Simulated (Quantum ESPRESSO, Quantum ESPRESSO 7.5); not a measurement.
**1T-PtSSe, 1 layer against a metal electrode: a series in the charge of the slab**

Wanted: a table for 1T-PtSSe, 1 layer against a metal electrode against the charge of the slab, and what can be fitted to it.

Program: Quantum ESPRESSO 7.5. Level of theory: plane-wave DFT, PBE, GBRV ultrasoft pseudopotentials (geometry by pw.x at PBE-D3(BJ), GBRV ultrasoft). Results are calculated unless marked as measured.

**1. Starting point**

The cell holds 3 atoms: 1 Se, 1 Pt and 1 S. Its edges and angles: a = 3.660 Å, b = 3.660 Å, c = 18.122 Å, α = 90.0°, β = 90.0°, γ = 120.0°. It derives from PtSSe. Vacuum lies along c.

Set-up: The slab is relaxed neutral under PBE-D3(BJ), then held. ESM with bc3: vacuum below and a metal electrode about 6 Å above the top atoms. Fermi-Dirac smearing of 0.004 Ry and a dense mesh. Charges are set per cell from the starting area.

Members 2, 3, 4.5, 6, 7 and 8 took the same steps and show in the table alone.

This sheet is a model structure: its symmetry is held, and its stability is not tested here.

**2. Relaxing cell and ions of the reference**

What the set-up leaves free in this member is relaxed.

Contents of ref.relax.in:

```
&control
  prefix = 'ref.relax'
  outdir = './out'
  pseudo_dir = './pseudo'
  nstep = 80
  forc_conv_thr = 0.0004
  calculation = 'vc-relax'
  etot_conv_thr = 1e-06
/
&system
  ibrav = 0
  nat = 3
  ntyp = 3
  ecutwfc = 50
  ecutrho = 250
  vdw_corr = 'grimme-d3'
  dftd3_version = 4
  occupations = 'smearing'
  smearing = 'fd'
  degauss = 0.004
/
&electrons
  conv_thr = 1e-09
  mixing_beta = 0.4
  electron_maxstep = 120
  mixing_mode = 'plain'
/
&ions
/
&cell
  cell_dofree = '2Dxy'
  press_conv_thr = 0.3
/
ATOMIC_SPECIES
  Se  78.9710  se_pbe_v1.uspp.F.UPF
  Pt  195.0840  pt_pbe_v1.4.uspp.F.UPF
  S   32.0600  s_pbe_v1.4.uspp.F.UPF
CELL_PARAMETERS angstrom
  3.66000000000000 0.00000000000000 0.00000000000000
  -1.83000000000000 3.16965297785105 0.00000000000000
  0.00000000000000 0.00000000000000 18.12240764687045
ATOMIC_POSITIONS crystal
  Se  0.666666666700 0.333333333300 0.441442448260
  Pt  0.000000000000 0.000000000000 0.509202785617
  S   0.333333333300 0.666666666700 0.558557551740
K_POINTS automatic
  12 12 1 0 0 0
```

On the command line:

```
$ OMP_NUM_THREADS=1 mpirun -n 4 pw.x -nk 4 -in ref.relax.in > ref.relax.out
```

The log of the run:

```text
Program PWSCF v.7.5 starts
[citation notice left out]

     Parallel version (MPI & OpenMP), running on       4 processor cores
     Number of MPI processes:                 4
     Threads/MPI process:                     1

     MPI processes distributed on     1 nodes
[...]
Current dimensions of program PWSCF are:
     Max number of different atomic species (ntypx) = 10
     Max number of k-points (npk) =  40000
     Max angular momentum in pseudopotentials (lmaxx) =  4
     Message from routine setup:
     using ibrav=0 with symmetry is DISCOURAGED, use correct ibrav instead

     K-points division:     npool     =       4
     Subspace diagonalization in iterative solution of the eigenvalue problem:
     a serial algorithm will be used

     G-vector sticks info
     --------------------
     sticks:   dense  smooth     PW     G-vecs:    dense   smooth      PW
     Sum         823     661    199                94751    67751   10949

     Using Slab Decomposition

     bravais-lattice index     =            0
     lattice parameter (alat)  =       6.9164  a.u.
     unit-cell volume          =    1418.7481 (a.u.)^3
     number of atoms/cell      =            3
     number of atomic types    =            3
     number of electrons       =        28.00
     number of Kohn-Sham states=           18
     kinetic-energy cutoff     =      50.0000  Ry
     charge density cutoff     =     250.0000  Ry
     scf convergence threshold =      1.0E-09
     mixing beta               =       0.4000
     number of iterations used =            8  plain     mixing
     energy convergence thresh.=      1.0E-06
     force convergence thresh. =      4.0E-04
     press convergence thresh. =      3.0E-01
     Exchange-correlation=  SLA  PW   PBX  PBC
                           (   1   4   3   4   0   0   0)
     nstep                     =           80

     celldm(1)=   6.916398  celldm(2)=   0.000000  celldm(3)=   0.000000
     celldm(4)=   0.000000  celldm(5)=   0.000000  celldm(6)=   0.000000

     crystal axes: (cart. coord. in units of alat)
               a(1) = (   1.000000   0.000000   0.000000 )
               a(2) = (  -0.500000   0.866025   0.000000 )
               a(3) = (   0.000000   0.000000   4.951477 )

     reciprocal axes: (cart. coord. in units 2 pi/alat)
               b(1) = (  1.000000  0.577350 -0.000000 )
               b(2) = (  0.000000  1.154701  0.000000 )
               b(3) = (  0.000000 -0.000000  0.201960 )

     PseudoPot. # 1 for Se read from file:
     ./pseudo/se_pbe_v1.uspp.F.UPF
     Pseudo is Ultrasoft + core correction, Zval =  6.0
     Generated by new atomic code, or converted to UPF format
     Using radial grid of  877 points,  6 beta functions with:
                l(1) =   0
                l(2) =   0
                l(3) =   1
                l(4) =   1
                l(5) =   2
                l(6) =   2
     Q(r) pseudized with  8 coefficients,  rinner =    1.300   1.300   1.300
                                                       1.300   1.300

     PseudoPot. # 2 for Pt read from file:
     ./pseudo/pt_pbe_v1.4.uspp.F.UPF
     Pseudo is Ultrasoft + core correction, Zval = 16.0
     Generated by new atomic code, or converted to UPF format
     Using radial grid of  985 points,  6 beta functions with:
                l(1) =   0
                l(2) =   0
                l(3) =   1
                l(4) =   1
                l(5) =   2
                l(6) =   2
     Q(r) pseudized with  8 coefficients,  rinner =    1.300   1.300   1.300
                                                       1.300   1.300

     PseudoPot. # 3 for S  read from file:
     ./pseudo/s_pbe_v1.4.uspp.F.UPF
     Pseudo is Ultrasoft + core correction, Zval =  6.0
     Generated by new atomic code, or converted to UPF format
     Using radial grid of  907 points,  6 beta functions with:
                l(1) =   0
                l(2) =   0
                l(3) =   1
                l(4) =   1
                l(5) =   2
                l(6) =   2
     Q(r) pseudized with  8 coefficients,  rinner =    1.300   1.300   1.300
                                                       1.300   1.300

     atomic species   valence    mass     pseudopotential
     Se                6.00    78.97100     Se( 1.00)
     Pt               16.00   195.08400     Pt( 1.00)
     S                 6.00    32.06000     S ( 1.00)

      6 Sym. Ops. (no inversion) found

   Cartesian axes

     site n.     atom                  positions (alat units)
         1        Se     tau(   1) = (   0.5000000   0.2886751   2.1857923  )
         2        Pt     tau(   2) = (   0.0000000   0.0000000   2.5213061  )
         3        S      tau(   3) = (  -0.0000000   0.5773503   2.7656851  )

     --------------------------------------------
     DFT-D3 Dispersion Correction (3-body terms):
     --------------------------------------------
       Reference C6 values for interpolation:

         atom   Coordination number   C6
         S          0.000           268.01
         S          0.995           261.99
         S          1.990           251.62
         Se         0.000           427.35
         Se         0.990           427.57
         Se         1.981           421.05
         Pt         0.000           782.29
         Pt         1.919           692.72
         Pt         6.667           673.75

       Values used:

         atom   Coordination number  R0_AB[au]  C6      C8
         Se         4.037            3.332    421.05  29958.36
         Pt         6.179            3.168    673.75  70061.90
         S          3.929            3.128    251.62  12327.25

         Molecular C6 ( Ry / a.u.^6 ) =      3880.79

     number of k points=    19  Fermi-Dirac smearing, width (Ry)=  0.0040
                       cart. coord. in units 2pi/alat
        k(    1) = (   0.0000000   0.0000000   0.0000000), wk =   0.0138889
        k(    2) = (   0.0000000   0.0962250   0.0000000), wk =   0.0833333
        k(    3) = (   0.0000000   0.1924501   0.0000000), wk =   0.0833333
        k(    4) = (   0.0000000   0.2886751   0.0000000), wk =   0.0833333
        k(    5) = (   0.0000000   0.3849002   0.0000000), wk =   0.0833333
        k(    6) = (   0.0000000   0.4811252   0.0000000), wk =   0.0833333
        k(    7) = (   0.0000000  -0.5773503   0.0000000), wk =   0.0416667
        k(    8) = (   0.0833333   0.1443376   0.0000000), wk =   0.0833333
        k(    9) = (   0.0833333   0.2405626   0.0000000), wk =   0.1666667
        k(   10) = (   0.0833333   0.3367877   0.0000000), wk =   0.1666667
[...]
per-process dynamical memory:    93.3 Mb

     Self-consistent Calculation

     iteration #  1     ecut=    50.00 Ry     beta= 0.40
     Davidson diagonalization with overlap
     ethr =  1.00E-06,  avg # of iterations = 13.5

     negative rho (up, down):  1.720E-01 0.000E+00

     total cpu time spent up to now is       54.7 secs

     total energy              =    -278.53232633 Ry
     estimated scf accuracy    <       0.00334779 Ry

[...]
iteration # 10     ecut=    50.00 Ry     beta= 0.40
[...]
negative rho (up, down):  1.720E-01 0.000E+00

[...]
End of self-consistent calculation

[...]
the Fermi energy is    -0.8696 ev

!    total energy              =    -278.53340384 Ry
     estimated scf accuracy    <          6.0E-10 Ry
     smearing contrib. (-TS)   =      -0.00000006 Ry
     internal energy E=F+TS    =    -278.53340378 Ry

     The total energy is F=E-TS. E is the sum of the following terms:
     one-electron contribution =    -953.36995854 Ry
     hartree contribution      =     479.83541607 Ry
     xc contribution           =     -95.00443392 Ry
     ewald contribution        =     290.06667515 Ry
     DFT-D3 Dispersion         =      -0.06110253 Ry

     convergence has been achieved in  10 iterations

     negative rho (up, down):  1.720E-01 0.000E+00

     Forces acting on atoms (cartesian axes, Ry/au):

     atom    1 type  1   force =     0.00000000    0.00000000   -0.02670698
     atom    2 type  2   force =     0.00000000    0.00000000    0.00146558
     atom    3 type  3   force =     0.00000000    0.00000000    0.02524140

     Total force =     0.036777     Total SCF correction =     0.000067

     Computing stress (Cartesian axis) and pressure

     negative rho (up, down):  1.720E-01 0.000E+00
          total   stress  (Ry/bohr**3)                   (kbar)     P=        2.50
  -0.00001358  -0.00000000  -0.00000000           -2.00       -0.00       -0.00
   0.00000000  -0.00001358  -0.00000000            0.00       -2.00       -0.00
   0.00000000   0.00000000   0.00007822            0.00        0.00       11.51

     Energy error            =      1.3E-02 Ry
     Gradient error          =      2.7E-02 Ry/Bohr
     Cell gradient error     =      2.0E+00 kbar

     number of scf cycles    =   3
     number of bfgs steps    =   2

     enthalpy           old  =    -278.5202732512 Ry
     enthalpy           new  =    -278.5334038404 Ry

     CASE: enthalpy          _new < enthalpy          _old

     new trust radius        =       0.0708700474 bohr
     new conv_thr            =       0.0000000007 Ry

     new unit-cell volume =   1460.13808 a.u.^3 (   216.37014 Ang^3 )
     density =      2.34929 g/cm^3

CELL_PARAMETERS (angstrom)
   3.713003853  -0.000000000   0.000000000
  -1.856501926   3.215555661   0.000000000
   0.000000000   0.000000000  18.122407647

ATOMIC_POSITIONS (crystal)
Se               0.6666666667        0.3333333333        0.4351565146
Pt              -0.0000000000       -0.0000000000        0.5049809451
S                0.3333333333        0.6666666667        0.5690653259

[...]
NEW-OLD atomic charge density approx. for the potential
     New effective cutoffs (rho, wfc):  249.00   49.95

     negative rho (up, down):  1.729E-01 0.000E+00

     total cpu time spent up to now is       73.6 secs

     per-process dynamical memory:    93.3 Mb

[...]
!    total energy              =    -278.53546867 Ry
[...]
Total force =     0.015561     Total SCF correction =     0.000044
[...]
number of bfgs steps    =   3
[...]
new trust radius        =       0.0343233911 bohr
[...]
!    total energy              =    -278.53619255 Ry
[...]
Total force =     0.007527     Total SCF correction =     0.000010
[...]
number of bfgs steps    =   4
[...]
new trust radius        =       0.0377557302 bohr
[...]
!    total energy              =    -278.53704563 Ry
[...]
Total force =     0.003787     Total SCF correction =     0.000011
[...]
number of bfgs steps    =   5
[...]
new trust radius        =       0.0566335953 bohr
[...]
!    total energy              =    -278.53815503 Ry
[...]
Total force =     0.009416     Total SCF correction =     0.000009
[...]
number of bfgs steps    =   6
[...]
new trust radius        =       0.0695162859 bohr
[...]
!    total energy              =    -278.53888382 Ry
[...]
Total force =     0.010914     Total SCF correction =     0.000024
[...]
number of bfgs steps    =   7
[...]
new trust radius        =       0.0221895152 bohr
[...]
!    total energy              =    -278.53906321 Ry
[...]
Total force =     0.006285     Total SCF correction =     0.000022
[...]
number of bfgs steps    =   8
[...]
new trust radius        =       0.0105327835 bohr
[...]
!    total energy              =    -278.53911063 Ry
[...]
Total force =     0.001436     Total SCF correction =     0.000041
[...]
number of bfgs steps    =   9
[...]
new trust radius        =       0.0026766291 bohr
[...]
Self-consistent Calculation

     iteration #  1     ecut=    50.00 Ry     beta= 0.40
     Davidson diagonalization with overlap
     ethr =  1.00E-06,  avg # of iterations =  3.0

     Threshold (ethr) on eigenvalues was too large:
     Diagonalizing with lowered threshold

     Davidson diagonalization with overlap
     ethr =  4.57E-09,  avg # of iterations =  4.1

     negative rho (up, down):  1.727E-01 0.000E+00

     total cpu time spent up to now is      215.9 secs

     total energy              =    -278.53911269 Ry
     estimated scf accuracy    <       0.00000122 Ry

[...]
iteration #  8     ecut=    50.00 Ry     beta= 0.40
[...]
negative rho (up, down):  1.727E-01 0.000E+00

[...]
End of self-consistent calculation

          k = 0.0000 0.0000 0.0000 (  8483 PWs)   bands (ev):

   -54.2837 -54.2837 -54.2247 -15.5721 -13.5407  -6.8067  -6.8067  -6.6862
    -4.3697  -4.3697  -2.6900  -2.0814  -1.5831  -1.5831   1.6240   1.6240
     3.2961   4.0476

          k = 0.0000 0.0973 0.0000 (  8503 PWs)   bands (ev):

   -54.2848 -54.2840 -54.2246 -15.4908 -13.5492  -6.8302  -6.7571  -6.5921
    -4.4861  -4.4315  -2.9029  -2.0690  -1.5616  -1.5135   1.1518   1.5061
     3.4914   4.1859

          k = 0.0000 0.1945 0.0000 (  8477 PWs)   bands (ev):

   -54.2878 -54.2848 -54.2242 -15.2575 -13.5730  -6.8359  -6.6256  -6.3636
    -4.8955  -4.5564  -3.3616  -1.9138  -1.5902  -1.4867   0.3498   1.2885
     3.9323   4.4982

          k = 0.0000 0.2918 0.0000 (  8443 PWs)   bands (ev):

   -54.2920 -54.2858 -54.2236 -14.9073 -13.6060  -6.8004  -6.4670  -6.1197
    -5.4826  -4.6123  -3.6421  -2.0841  -1.8309  -1.6723   0.0793   1.1865
     4.3359   4.6219

          k = 0.0000 0.3890 0.0000 (  8458 PWs)   bands (ev):

   -54.2961 -54.2868 -54.2230 -14.5118 -13.6338  -7.0026  -6.3574  -6.1772
    -5.4115  -4.4749  -3.7225  -2.8082  -2.3026  -2.0023   0.4678   1.2330
     3.8624   5.2174

          k = 0.0000 0.4863 0.0000 (  8474 PWs)   bands (ev):

   -54.2991 -54.2876 -54.2226 -14.1941 -13.6346  -7.5184  -6.3209  -5.8977
    -5.1814  -4.1182  -3.6473  -3.4515  -2.8870  -2.4838   0.9315   1.3197
     3.6076   5.1613

[...]
4.2864   4.7668
[key lines of the parts left out:]
total energy              =    -278.53911305 Ry
the Fermi energy is    -0.6630 ev
convergence has been achieved in   8 iterations
```

Wall time 4.7 min (4 MPI ranks of Arm Neoverse V1, shared host); peak memory 0.75 GiB.

The steps of the relaxation:

```csv
step,energy less that of the first step (eV),largest force (eV/Å),volume (Å³)
1,0.0000,3.5381,210.24
2,-0.3629,2.0453,213.33
3,-0.5416,0.6867,215.93
4,-0.5697,0.3260,216.37
5,-0.5795,0.1369,215.71
6,-0.5911,0.0792,214.16
7,-0.6062,0.1970,210.98
8,-0.6161,0.2217,207.11
9,-0.6186,0.1174,205.89
10,-0.6192,0.0301,205.70
11,-0.6193,0.0061,205.81
12,-0.6193,0.0011,205.84
13,-0.6189,0.0012,205.84
```

```csv
cell as run,before,after,change
a (Å),3.660,3.622,-1.1 %
b (Å),3.660,3.622,-1.1 %
```

The atoms that moved most (Å, along periodic axes as changes of fractional coordinates times the final cell, across vacuum about the mean position):

```csv
atom,dx,dy,dz,length
S3,0.000,0.000,0.256,0.256
Se1,0.000,0.000,-0.190,0.190
Pt2,0.000,0.000,-0.066,0.066
```

The relaxed structure:

```cif
data_structure
_symmetry_space_group_name_H-M 'P 1'
_symmetry_Int_Tables_number 1
_cell_length_a 3.6215
_cell_length_b 3.6215
_cell_length_c 18.1224
_cell_angle_alpha 90.000
_cell_angle_beta 90.000
_cell_angle_gamma 120.000
_cell_volume 205.84
loop_
_atom_site_label
_atom_site_type_symbol
_atom_site_fract_x
_atom_site_fract_y
_atom_site_fract_z
_atom_site_occupancy
Se1 Se 0.66667 0.33333 0.43095 1
Pt2 Pt 0.00000 0.00000 0.50555 1
S3 S 0.33333 0.66667 0.57270 1
```

 The last row is no step: it is a fresh SCF in the final cell with a new plane-wave basis, +0 meV from the row before.

Read from the output:

| Property | Result |
| --- | --- |
| free energy | -3789.7173 eV |
| Fermi energy | -0.6681 eV |

[end of part 1 of 3]

[Logs are printed without paths, hosts, clocks, repeated set-up lines and the standing remarks that a program may print on its own settings, such as how far it seeks lower states.]

[Hosts, paths, dates, database ids (printed as entryN), source tags and the programs' standing remarks are cut or masked in the printed files.]

[Maps of the electrostatic potential energy from the unnamed code leave out the sawtooth potential of an applied field or a dipole correction, so their vacuum need not be flat; planar profiles and work functions include it.]
